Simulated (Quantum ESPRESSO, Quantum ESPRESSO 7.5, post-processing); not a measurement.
# 1T-PdS2, 1 layer: solver and mixing choices

Which eigensolver and mixing suits 1T-PdS2, 1 layer? The physics should not care; the clock does.

Calculated with Quantum ESPRESSO 7.5; plane-wave DFT, PBE, SSSP efficiency pseudopotentials.

Most raw output is cut from this account.

### 1. Starting point

The cell holds 3 atoms: 2 S and 1 Pd. Its edges and angles: a = 3.550 Å, b = 3.550 Å, c = 19.178 Å, α = 90.0°, β = 90.0°, γ = 120.0°. It derives from PdS2. Vacuum lies along c.

### 2. Ground state: david, local-TF mixing, beta 0.4, history 8

The first run is the reference of the series.

Contents of c0.in:

```
&control
  prefix = 'c0'
  outdir = './out'
  pseudo_dir = './pseudo'
  calculation = 'scf'
  tprnfor = .true.
/
&system
  ibrav = 0
  nat = 3
  ntyp = 2
  ecutwfc = 45
  ecutrho = 360
  occupations = 'smearing'
  smearing = 'fd'
  degauss = 0.004
  assume_isolated = 'esm'
  esm_bc = 'bc1'
/
&electrons
  conv_thr = 1e-07
  mixing_beta = 0.4
  electron_maxstep = 80
  mixing_mode = 'local-TF'
  diagonalization = 'david'
  mixing_ndim = 8
/
ATOMIC_SPECIES
  S   32.0600  s_pbe_v1.4.uspp.F.UPF
  Pd  106.4200  Pd_ONCV_PBE-1.0.oncvpsp.upf
CELL_PARAMETERS angstrom
  3.55000000000000 0.00000000000000 0.00000000000000
  -1.77500000000000 3.07439018343476 0.00000000000000
  0.00000000000000 0.00000000000000 19.17826322253916
ATOMIC_POSITIONS crystal
  S   0.666666666667 0.333333333333 -0.056789897950
  Pd  0.000000000000 0.000000000000 0.000000000000
  S   0.333333333333 0.666666666667 0.056789897950
K_POINTS automatic
  12 12 1 0 0 0
```

Started as:

```
$ OMP_NUM_THREADS=1 mpirun -n 4 pw.x -nk 4 -in c0.in > c0.out
```

Wall time 38 s (4 MPI ranks of Arm Neoverse V2, shared host); peak memory 0.97 GiB.

Numbers from this step:

| Quantity | Value |
| --- | --- |
| free energy | -4101.0150 eV |
| Fermi energy | -5.510 eV |
| valence top, on the run's zero | -6.079 eV |
| conduction bottom, on the run's zero | -5.005 eV |
| gap by band count | 1.074 eV |
| vacuum line at the lower end of the cell, over the valence top | 6.079 eV |
| vacuum line at the upper end of the cell, over the valence top | 6.079 eV |

Electrostatic potential energy of an electron; zero at the highest filled level of the SCF mesh. Potential energy, planar mean against z:

```tsv
z (Å)	potential energy, planar mean (eV)
-9	6.08
-8	6.08
-7	6.08
-6	6.08
-5	6.08
-4	6.07
-3	5.96
-2	3.51
-1	-11.1
0	-20.7
1	-11.1
2	3.51
3	5.96
4	6.07
5	6.08
6	6.08
7	6.08
8	6.08
9	6.08
```

The program's own clock; routines nest. Time by routine:

```tsv
routine	wall time (s)	calls
PWSCF	37.54	1
electrons	35.93	1
c_bands	22.89	16
cegterg	19.78	80
h_psi	14.47	1063
fftw	12.1	13050
vloc_psi	11.99	1063
sum_band	4.36	16
mix_rho	4.17	16
v_of_rho	2.55	16
ffts	2.21	1410
newd	2.07	16
calbec	1.49	1163
fft	1.3	218
```

The vacuum levels are read from the outermost 0.7 Å of the cell on either side.

The run needed 15 iterations to bring the estimated error under 1e-07 Ry; the largest force on any atom, held or free, is 1.81 eV/Å, so this geometry is far from relaxed and its levels are not those of the real material.

Inside the slab this potential holds the local part of the pseudopotentials, which can be repulsive at the nuclei; only its value in the vacuum has a meaning of its own.

### 3. Self-consistent run: david, plain mixing, beta 0.4, history 8

c1.in, as its differences from the input of step 2:

```diff
@@ -1,3 +1,3 @@
 &control
-  prefix = 'c0'
+  prefix = 'c1'
   outdir = './out'
@@ -23,3 +23,3 @@
   electron_maxstep = 80
-  mixing_mode = 'local-TF'
+  mixing_mode = 'plain'
   diagonalization = 'david'
```

Started as:

```
$ OMP_NUM_THREADS=1 mpirun -n 4 pw.x -nk 4 -in c1.in > c1.out
```

It took 29 s on 4 MPI ranks; peak memory 0.84 GiB; 1.9 min of CPU time.

Read from the output:

* Fermi energy: -5.508 eV
* valence top, on the run's zero: -6.077 eV
* conduction bottom, on the run's zero: -5.003 eV
* vacuum line at the lower end of the cell, over the valence top: 6.077 eV
* vacuum line at the upper end of the cell, over the valence top: 6.077 eV

The program's own clock; routines nest. Time by routine:

```tsv
routine	wall time (s)	calls
PWSCF	28.14	1
electrons	26.53	1
c_bands	19.76	12
cegterg	17.15	60
h_psi	12.57	813
vloc_psi	10.47	813
fftw	10.41	11190
sum_band	3.3	12
v_of_rho	1.85	12
newd	1.6	12
calbec	1.25	893
add_vuspsi	1.05	813
s_psi	1.02	813
h_psi:calbec	1	813
```

Counted from each run's own zero (the valence top), the vacuum level differs from the first run's by -2 meV.

### 4. Self-consistent run: david, plain mixing, beta 0.7, history 8

c2.in, as its differences from the input of step 3:

```diff
@@ -1,3 +1,3 @@
 &control
-  prefix = 'c1'
+  prefix = 'c2'
   outdir = './out'
@@ -21,3 +21,3 @@
   conv_thr = 1e-07
-  mixing_beta = 0.4
+  mixing_beta = 0.7
   electron_maxstep = 80
```

Started as:

```
$ OMP_NUM_THREADS=1 mpirun -n 4 pw.x -nk 4 -in c2.in > c2.out
```

The job ended after 52 s (4 MPI ranks; peak memory 0.96 GiB; 3.5 min of CPU time).

Numbers from this step:

- Fermi energy: -5.509 eV
- valence top, on the run's zero: -6.078 eV
- conduction bottom, on the run's zero: -5.004 eV
- vacuum line at the lower end of the cell, over the valence top: 6.078 eV
- vacuum line at the upper end of the cell, over the valence top: 6.078 eV

The program's own clock; routines nest. Time by routine:

```tsv
routine	wall time (s)	calls
PWSCF	51.87	1
electrons	50.28	1
c_bands	33.98	28
cegterg	30.29	140
h_psi	22.7	1157
fftw	19.52	20718
vloc_psi	19.08	1157
sum_band	7.75	28
v_of_rho	4.36	28
newd	3.64	28
fft	2.25	374
calbec	2.23	1317
add_vuspsi	1.81	1157
s_psi	1.77	1157
```

Counted from each run's own zero (the valence top), the vacuum level differs from the first run's by -1 meV.

### 5. SCF with pw.x: david, TF mixing, beta 0.4, history 8

c3.in, as its differences from the input of step 4:

```diff
@@ -1,3 +1,3 @@
 &control
-  prefix = 'c2'
+  prefix = 'c3'
   outdir = './out'
@@ -21,5 +21,5 @@
   conv_thr = 1e-07
-  mixing_beta = 0.7
+  mixing_beta = 0.4
   electron_maxstep = 80
-  mixing_mode = 'plain'
+  mixing_mode = 'TF'
   diagonalization = 'david'
```

Started as:

```
$ OMP_NUM_THREADS=1 mpirun -n 4 pw.x -nk 4 -in c3.in > c3.out
```

The job ended after 50 s (4 MPI ranks; peak memory 0.97 GiB; 3.3 min of CPU time).

Numbers from this step:

- Fermi energy: -5.511 eV
- valence top, on the run's zero: -6.080 eV
- conduction bottom, on the run's zero: -5.006 eV
- vacuum line at the lower end of the cell, over the valence top: 6.080 eV
- vacuum line at the upper end of the cell, over the valence top: 6.080 eV

The program's own clock; routines nest. Time by routine:

```tsv
routine	wall time (s)	calls
PWSCF	49.21	1
electrons	47.6	1
c_bands	32.55	26
cegterg	28.45	130
h_psi	20.74	1698
fftw	17.51	19022
vloc_psi	17.08	1698
sum_band	7.05	26
v_of_rho	4.16	26
newd	3.37	26
calbec	2.19	1848
fft	2.06	348
add_vuspsi	1.85	1698
s_psi	1.77	1698
```

Counted from each run's own zero (the valence top), the vacuum level differs from the first run's by +1 meV.

### 6. Ground state: david, local-TF mixing, beta 0.7, history 8

c4.in, as its differences from the input of step 5:

```diff
@@ -1,3 +1,3 @@
 &control
-  prefix = 'c3'
+  prefix = 'c4'
   outdir = './out'
@@ -21,5 +21,5 @@
   conv_thr = 1e-07
-  mixing_beta = 0.4
+  mixing_beta = 0.7
   electron_maxstep = 80
-  mixing_mode = 'TF'
+  mixing_mode = 'local-TF'
   diagonalization = 'david'
```

Started as:

```
$ OMP_NUM_THREADS=1 mpirun -n 4 pw.x -nk 4 -in c4.in > c4.out
```

Run time: 37 s. Hardware: 4 MPI ranks; peak memory 0.76 GiB.

Numbers from this step:

```
Fermi energy                                                   : -5.509 eV
valence top, on the run's zero                                 : -6.077 eV
conduction bottom, on the run's zero                           : -5.003 eV
vacuum line at the lower end of the cell, over the valence top : 6.077 eV
vacuum line at the upper end of the cell, over the valence top : 6.077 eV
```

The program's own clock; routines nest. Time by routine:

```tsv
routine	wall time (s)	calls
PWSCF	35.98	1
electrons	34.38	1
c_bands	21.95	15
cegterg	19.61	75
h_psi	14.34	1053
fftw	11.91	12659
vloc_psi	11.86	1053
sum_band	4.11	15
mix_rho	4.09	15
v_of_rho	2.42	15
ffts	2.17	1381
newd	1.94	15
calbec	1.47	1148
add_vuspsi	1.25	1053
```

Counted from each run's own zero (the valence top), the vacuum level differs from the first run's by -1 meV.

### 7. SCF with pw.x: david, local-TF mixing, beta 0.2, history 8

c5.in, as its differences from the input of step 6:

```diff
@@ -1,3 +1,3 @@
 &control
-  prefix = 'c4'
+  prefix = 'c5'
   outdir = './out'
@@ -21,3 +21,3 @@
   conv_thr = 1e-07
-  mixing_beta = 0.7
+  mixing_beta = 0.2
   electron_maxstep = 80
```

Started as:

```
$ OMP_NUM_THREADS=1 mpirun -n 4 pw.x -nk 4 -in c5.in > c5.out
```

It took 48 s on 4 MPI ranks; peak memory 0.72 GiB; 3.2 min of CPU time.

This step gave:

| Quantity | Value |
| --- | --- |
| Fermi energy | -5.510 eV |
| valence top, on the run's zero | -6.078 eV |
| conduction bottom, on the run's zero | -5.004 eV |
| vacuum line at the lower end of the cell, over the valence top | 6.078 eV |
| vacuum line at the upper end of the cell, over the valence top | 6.078 eV |

The program's own clock; routines nest. Time by routine:

```tsv
routine	wall time (s)	calls
PWSCF	47.78	1
electrons	46.18	1
c_bands	27.73	22
cegterg	24.26	110
h_psi	17.88	1295
fftw	15.16	16216
vloc_psi	14.81	1295
mix_rho	6.25	22
sum_band	5.96	22
v_of_rho	3.51	22
ffts	3.31	2100
newd	2.78	22
calbec	1.86	1425
fft	1.78	296
```

Counted from each run's own zero (the valence top), the vacuum level differs from the first run's by -1 meV.

### 8. Ground state: david, local-TF mixing, beta 0.4, history 4

c6.in, as its differences from the input of step 7:

```diff
@@ -1,3 +1,3 @@
 &control
-  prefix = 'c5'
+  prefix = 'c6'
   outdir = './out'
@@ -21,3 +21,3 @@
   conv_thr = 1e-07
-  mixing_beta = 0.2
+  mixing_beta = 0.4
   electron_maxstep = 80
@@ -25,3 +25,3 @@
   diagonalization = 'david'
-  mixing_ndim = 8
+  mixing_ndim = 4
 /
```

Started as:

```
$ OMP_NUM_THREADS=1 mpirun -n 4 pw.x -nk 4 -in c6.in > c6.out
```

Elapsed: 42 s, on 4 MPI ranks; peak memory 0.9 GiB.

Read from the output:

- Fermi energy: -5.511 eV
- valence top, on the run's zero: -6.079 eV
- conduction bottom, on the run's zero: -5.005 eV
- vacuum line at the lower end of the cell, over the valence top: 6.079 eV
- vacuum line at the upper end of the cell, over the valence top: 6.079 eV

The program's own clock; routines nest. Time by routine:

```tsv
routine	wall time (s)	calls
PWSCF	41.54	1
electrons	39.94	1
c_bands	24.48	19
cegterg	21.14	95
h_psi	15.63	1043
fftw	13.26	14227
vloc_psi	12.98	1043
sum_band	5.17	19
mix_rho	4.88	19
v_of_rho	3.03	19
ffts	2.6	1657
newd	2.44	19
calbec	1.62	1158
fft	1.54	257
```

Counted from each run's own zero (the valence top), the vacuum level differs from the first run's by +1 meV.

### 9. Ground state: cg, local-TF mixing, beta 0.4, history 8

c7.in, as its differences from the input of step 8:

```diff
@@ -1,3 +1,3 @@
 &control
-  prefix = 'c6'
+  prefix = 'c7'
   outdir = './out'
@@ -24,4 +24,4 @@
   mixing_mode = 'local-TF'
-  diagonalization = 'david'
-  mixing_ndim = 4
+  diagonalization = 'cg'
+  mixing_ndim = 8
 /
```

Started as:

```
$ OMP_NUM_THREADS=1 mpirun -n 4 pw.x -nk 4 -in c7.in > c7.out
```

Elapsed: 32 s, on 4 MPI ranks; peak memory 0.84 GiB; 2.1 min of CPU time.

Read from the output:

```
Fermi energy                                                   : -5.510 eV
valence top, on the run's zero                                 : -6.078 eV
conduction bottom, on the run's zero                           : -5.004 eV
vacuum line at the lower end of the cell, over the valence top : 6.078 eV
vacuum line at the upper end of the cell, over the valence top : 6.078 eV
```

The program's own clock; routines nest. Time by routine:

```tsv
routine	wall time (s)	calls
PWSCF	31.66	1
electrons	30.07	1
c_bands	19.57	13
ccgdiagg	15.88	65
h_psi	13.12	3467
hs_1psi	11.96	3407
fftw	9.61	10329
vloc_psi	9.56	3467
sum_band	3.53	13
mix_rho	3.33	13
s_psi	3.17	6874
wfcrot	3.15	60
calbec	3.08	6959
s_1psi	2.81	3407
```

Counted from each run's own zero (the valence top), the vacuum level differs from the first run's by -0 meV.

### 10. Ground state: ppcg, local-TF mixing, beta 0.4, history 8

c8.in, as its differences from the input of step 9:

```diff
@@ -1,3 +1,3 @@
 &control
-  prefix = 'c7'
+  prefix = 'c8'
   outdir = './out'
@@ -24,3 +24,3 @@
   mixing_mode = 'local-TF'
-  diagonalization = 'cg'
+  diagonalization = 'ppcg'
   mixing_ndim = 8
```

Started as:

```
$ OMP_NUM_THREADS=1 mpirun -n 4 pw.x -nk 4 -in c8.in > c8.out
```

Elapsed: 0.5 s, on 4 MPI ranks; peak memory 0.09 GiB.

The input was rejected at the start.

The fault put into the input: an eigensolver that this release has dropped (electrons.diagonalization = "ppcg").

The message: “iosys (1): PPCG diagonalization not supported anymore (Dec. 2024)”. This release no longer has that solver; david, paro or rmm-davidson serve.

### 11. SCF with pw.x: paro, local-TF mixing, beta 0.4, history 8

c9.in, as its differences from the input of step 10:

```diff
@@ -1,3 +1,3 @@
 &control
-  prefix = 'c8'
+  prefix = 'c9'
   outdir = './out'
@@ -24,3 +24,3 @@
   mixing_mode = 'local-TF'
-  diagonalization = 'ppcg'
+  diagonalization = 'paro'
   mixing_ndim = 8
```

Started as:

```
$ OMP_NUM_THREADS=1 mpirun -n 4 pw.x -nk 4 -in c9.in > c9.out
```

It took 96 s on 4 MPI ranks; peak memory 0.96 GiB.

Read from the output:

```
valence top, on the run's zero                                 : -6.079 eV
conduction bottom, on the run's zero                           : -5.005 eV
vacuum line at the lower end of the cell, over the valence top : 6.079 eV
vacuum line at the upper end of the cell, over the valence top : 6.079 eV
```

The program's own clock; routines nest. Time by routine:

```tsv
routine	wall time (s)	calls
PWSCF	95.16	1
electrons	93.59	1
c_bands	82.41	14
paro_k	75.65	70
h_psi	53.42	3778
vloc_psi	44.27	3778
fftw	40.91	45390
calbec	4.64	3868
add_vuspsi	4.54	3778
s_psi	4.43	3778
h_psi:calbec	4.38	3778
sum_band	3.75	14
mix_rho	3.57	14
v_of_rho	2.22	14
```

Counted from each run's own zero (the valence top), the vacuum level differs from the first run's by +0 meV.

### 12. Ground state: rmm-davidson, local-TF mixing, beta 0.4, history 8

c10.in, as its differences from the input of step 11:

```diff
@@ -1,3 +1,3 @@
 &control
-  prefix = 'c9'
+  prefix = 'c10'
   outdir = './out'
@@ -24,3 +24,3 @@
   mixing_mode = 'local-TF'
-  diagonalization = 'paro'
+  diagonalization = 'rmm-davidson'
   mixing_ndim = 8
```

Started as:

```
$ OMP_NUM_THREADS=1 mpirun -n 4 pw.x -nk 4 -in c10.in > c10.out
```

It took 29 s on 4 MPI ranks; peak memory 0.68 GiB.

Numbers from this step:

```
valence top, on the run's zero                                 : -6.078 eV
conduction bottom, on the run's zero                           : -5.004 eV
vacuum line at the lower end of the cell, over the valence top : 6.078 eV
vacuum line at the upper end of the cell, over the valence top : 6.078 eV
```

The program's own clock; routines nest. Time by routine:

```tsv
routine	wall time (s)	calls
PWSCF	28.52	1
electrons	26.95	1
c_bands	15.13	15
h_psi	10.59	585
fftw	9.16	10339
vloc_psi	8.88	585
crmmdiagg	5.18	50
sum_band	3.95	15
mix_rho	3.74	15
wfcrot	2.93	55
v_of_rho	2.35	15
ffts	1.98	1331
newd	1.91	15
fft	1.18	205
```

Counted from each run's own zero (the valence top), the vacuum level differs from the first run's by -0 meV.

### 13. The series side by side

All levels:

```tsv
level	vacuum level over the valence top (eV)	its change from the first (meV)	energy from the first (meV an atom)	SCF iterations	wall time (s)	peak memory (GiB)	CPU time (s)
david, local-TF mixing, beta 0.4, history 8	6.079	0	0	15	38.09	0.97	152
david, plain mixing, beta 0.4, history 8	6.077	-1.653	6.12e-4	11	28.68	0.84	114.4
david, plain mixing, beta 0.7, history 8	6.078	-0.8663	-3.17e-4	27	52.42	0.96	209.3
david, TF mixing, beta 0.4, history 8	6.08	1.216	-2.72e-4	25	49.75	0.97	198.6
david, local-TF mixing, beta 0.7, history 8	6.077	-1.345	-2.49e-4	14	36.52	0.76	145.7
david, local-TF mixing, beta 0.2, history 8	6.078	-0.5038	-2.72e-4	21	48.32	0.72	192.9
david, local-TF mixing, beta 0.4, history 4	6.079	0.505	-2.72e-4	18	42.09	0.9	167.9
cg, local-TF mixing, beta 0.4, history 8	6.078	-0.2163	-3.17e-4	12	32.21	0.84	128.4
paro, local-TF mixing, beta 0.4, history 8	6.079	0.1862	-3.17e-4	13	95.7	0.96	382.3
rmm-davidson, local-TF mixing, beta 0.4, history 8	6.078	-0.3613	-1.81e-4	14	29.06	0.68	115.9
```

### 14. Outcome

| Property | Result |
| --- | --- |
| fastest | david, plain mixing, beta 0.4, history 8: 29 s, 11 iterations |
| slowest that converged | paro, local-TF mixing, beta 0.4, history 8: 96 s, 13 iterations |
| fewest iterations | david, plain mixing, beta 0.4, history 8: 11 |
| largest change of the vacuum level | 2 meV |

**Reading.** The fastest choice is david, plain mixing, beta 0.4, history 8: 29 s, 11 iterations. The converged runs took 11 to 27 iterations and agree within 3 meV in the vacuum level; counts also move with the parallel layout and the random start, so differences of a few iterations rank nothing. Refused or stopped by an error: ppcg, local-TF mixing, beta 0.4, history 8. The times come from a shared host and are rough. Peak memory is sampled during the run and can miss the peak. The geometry is as built, not relaxed.

[Logs are printed without paths, hosts, clocks, repeated set-up lines and the standing remarks that a program may print on its own settings, such as how far it seeks lower states.]

[Hosts, paths, dates, database ids (printed as entryN), source tags and the programs' standing remarks are cut or masked in the printed files.]

[Maps of the electrostatic potential energy from the unnamed code leave out the sawtooth potential of an applied field or a dipole correction, so their vacuum need not be flat; planar profiles and work functions include it.]
